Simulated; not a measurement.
# 3-layer 2H-WSSe (2H stacking) in a perpendicular field, part 3 of 3

What dipole does a perpendicular field induce in the 3-layer 2H-WSSe (2H stacking), and does the gap follow? A positive field points along +c.

Plane-wave DFT, PBE-D3(BJ), built-in PAW.

So far, gap along the path (eV): step 3 (single point, field 0, start network) 0.364; step 4 (field 0.1 V/Å) 0.224; step 5 (field -0.1 V/Å) 0.505; step 6 (field 0.2 V/Å) 0.119.

## Step 7: Atoms held, field 0.3 V/Å

Input file input.yaml:

```yaml
crystal:
  lattice:
    - [3.2169687175, 0.0, 0.0]
    - [-1.6084843588, 2.7859766325, 0.0]
    - [0.0, 0.0, 33.7390499218]
  atoms:
    - { symbol: Se, position: [0.3333333333, 0.6666666667, 0.2667532139] }
    - { symbol: W, position: [0.0, 0.0, 0.3177118486] }
    - { symbol: S, position: [0.3333333333, 0.6666666667, 0.3634187258] }
    - { symbol: Se, position: [0.0, 0.0, 0.4517152478] }
    - { symbol: W, position: [0.3333333333, 0.6666666667, 0.5026202428] }
    - { symbol: S, position: [0.0, 0.0, 0.5483085172] }
    - { symbol: Se, position: [0.3333333333, 0.6666666667, 0.6365579489] }
    - { symbol: W, position: [0.0, 0.0, 0.6874902512] }
    - { symbol: S, position: [0.3333333333, 0.6666666667, 0.7332467861] }
kpoints:
  mp_grid: { grid: [18, 18, 1] }
  band_path:
    path: [[0, 0, 0], [0.5, 0, 0], [0.33333333, 0.33333333, 0], [0, 0, 0]]
    npoints: 16
hamiltonian:
  xc: pbe
  dispersion: d3bj
scf:
  occupations: { method: fermi_dirac, width: 0.02585 }
  convergence: { dr2_threshold: 1.0e-10 }
efield:
  axis: 3
  dipole_correction: true
  ramp_position: 0.9608
  ramp_width: 0.0739
  amplitude: 0.3
output:
  write_potential: true
  write_density: true
  volumetric_format: npy
```

On the command line:

```sh
> dft run input.yaml --threads 4 --pin off --max-ram 8192MiB --backend cpu --events-out ev --progress --plain --runs-dir out
```

Numbers of over 12 decimals in the logs are rounded to 6 here.

The log of the run:

```text
[...]
Crystal: 9 atoms, lattice volume = 302.383 Å³
Basis set: ecut = 420 eV, 5993 PW (Γ)
Bands: 65, of which v1, the nominal top of the filled ones, is band 54 counted from 1 (53 counted from 0)
Symmetry: 6 space group operations
[...]
k-points: 37 of 324 (time reversal used)
[...]
k-point 0: bands = [... 50 lower, 3.9836, 3.9836, 4.5873, 5.2632, 6.5453, 6.5453, 6.7898, 6.7898, ... 7 higher]
  k-point 1: bands = [... 50 lower, 3.9096, 4.0274, 4.5708, 5.2089, 6.4907, 6.5857, 6.5938, 6.7733, ... 7 higher]
  k-point 2: bands = [... 50 lower, 3.7276, 3.9351, 4.4671, 5.0541, 6.1427, 6.4530, 6.5181, 6.9308, ... 7 higher]
  k-point 36: bands = [... 50 lower, 2.8299, 3.5645, 4.3456, 5.1784, 5.4086, 6.2011, 6.4826, 7.0256, ... 7 higher]
[key lines of the parts left out:]
SCF converged after 24 iterations
Free energy (F): -50277.584776 eV
Fermi energy:    5.272480 eV
Dipole field:    D = 0.089404 V/Å  (p = 0.149401 e·Å, saw-weighted, corrected)
```

The job ended after 88 s (4 threads of Intel Xeon at 2.50GHz (Skylake/Cascade Lake), shared host; peak memory 1.2 GiB; 5.5 min of CPU time).

The dipole is 0.149 e·Å, 0.250 e·Å from its value without field, and the gap 0.061 eV.

## Step 8: Response, atoms held

This step: plane-wave DFT, PBE-D3(BJ), built-in PAW; response to a field along the normal, atoms held.

The dipoles give the slope, and the difference of two potentials shows where the field is screened.

This step gave:

| Quantity | Value |
| --- | --- |
| equivalent conductor thickness p/(ε₀AE) | 16.22 Å |
| distance between the outer atoms | 15.74 Å |

Dipole of the cell against applied field:

```
applied field (V/Å)  dipole of the cell (e·Å)
             -0.100                    -0.180
              0.000                    -0.100
              0.100                   -0.0198
              0.200                    0.0633
              0.300                     0.149
```

Local field over the applied field, running mean. From the potentials at -0.1 and 0.1 V/Å; running mean over 2.8 Å. Table of local field over applied field by z:

```
z (Å)  local field over applied field
    5                           0.994
    6                           0.952
    7                           0.764
    8                           0.447
    9                           0.158
   10                          0.0469
   11                          0.0427
   12                           0.109
   13                           0.221
   14                           0.239
   15                           0.146
   16                          0.0509
   17                          0.0340
   18                          0.0842
   19                           0.200
   20                           0.245
   21                           0.177
   22                          0.0670
   23                          0.0358
   24                          0.0794
   25                           0.265
   26                           0.582
   27                           0.866
   28                           0.979
   29                           0.998
```

Electrons, planar mean, per unit field. Induced electron density against z:

z (Å), induced electron density (e/Å³ per V/Å) and a bar from the least value:
```
        5    0.00002 ##############
        6    0.00019 ###############
        7    0.00127 ####################
        8    0.00356 ##############################
        9    0.00084 ##################
       10   -0.00080 ##########
       11    0.00033 ###############
       12   -0.00068 ###########
       13   -0.00198 #####
       14    0.00138 ####################
       15    0.00084 ##################
       16   -0.00029 #############
       17    0.00030 ###############
       18   -0.00031 ############
       19   -0.00154 #######
       20    0.00039 ################
       21    0.00114 ###################
       22    0.00027 ###############
       23   -0.00012 #############
       24    0.00022 ###############
       25   -0.00105 #########
       26   -0.00307 
       27   -0.00060 ###########
       28   -0.00008 ##############
       29   -0.00001 ##############
```

The smaller of the gaps on the path and on the k-mesh, counted as 0 under 0.03 eV. Table of gap by applied field:

```
applied field (V/Å)  gap (eV)
             -0.100     0.505
              0.000     0.364
              0.100     0.224
              0.200     0.119
              0.300    0.0611
```

By hand: between -0.1 and 0.1 V/Å the dipole changes by 0.1606 e·Å, a slope of 0.8032 e·Å²/V. A perfect conductor of thickness t has p = ε₀AEt, so t = 180.95 × 0.8032 / 8.962 = 16.22 Å (e/ε₀ = 180.95 V·Å, A in Å²).

The induced dipole is that of a conductor 16.22 Å thick.

## Step 9: What came out

```json
{
  "gap without field": "0.364 eV",
  "ionisation energy, upper face": "5.67 eV",
  "electron affinity, upper face": "5.31 eV",
  "step between the vacuum levels": "2.03 eV",
  "equivalent conductor thickness, atoms held": "16.2 Å"
}
```

**Reading.** The induced dipole equals that of a perfect conductor 16.22 Å thick, while the outer atoms lie 15.74 Å apart; an out-of-plane ε follows only once a thickness t is chosen, by 1 − 1/ε = 16.22 Å / t. The two faces differ: the vacuum level above lies 2.03 eV higher than the one below. The gap goes from 0.36 eV to 0.06 eV at 0.3 V/Å. With the field reversed the gap is 0.50 eV at -0.1 V/Å. Semilocal functionals give gaps that are too small, and excitons are not included. Spin-orbit coupling is left out, which matters for the bands of elements this heavy.

[Logs are printed without paths, hosts, clocks, repeated set-up lines and the standing remarks that a program may print on its own settings, such as how far it seeks lower states.]

[Hosts, paths, dates, database ids (printed as entryN), source tags and the programs' standing remarks are cut or masked in the printed files.]

[Maps of the electrostatic potential energy from the program leave out the sawtooth potential of an applied field or a dipole correction, so their vacuum need not be flat; planar profiles and work functions include it.]
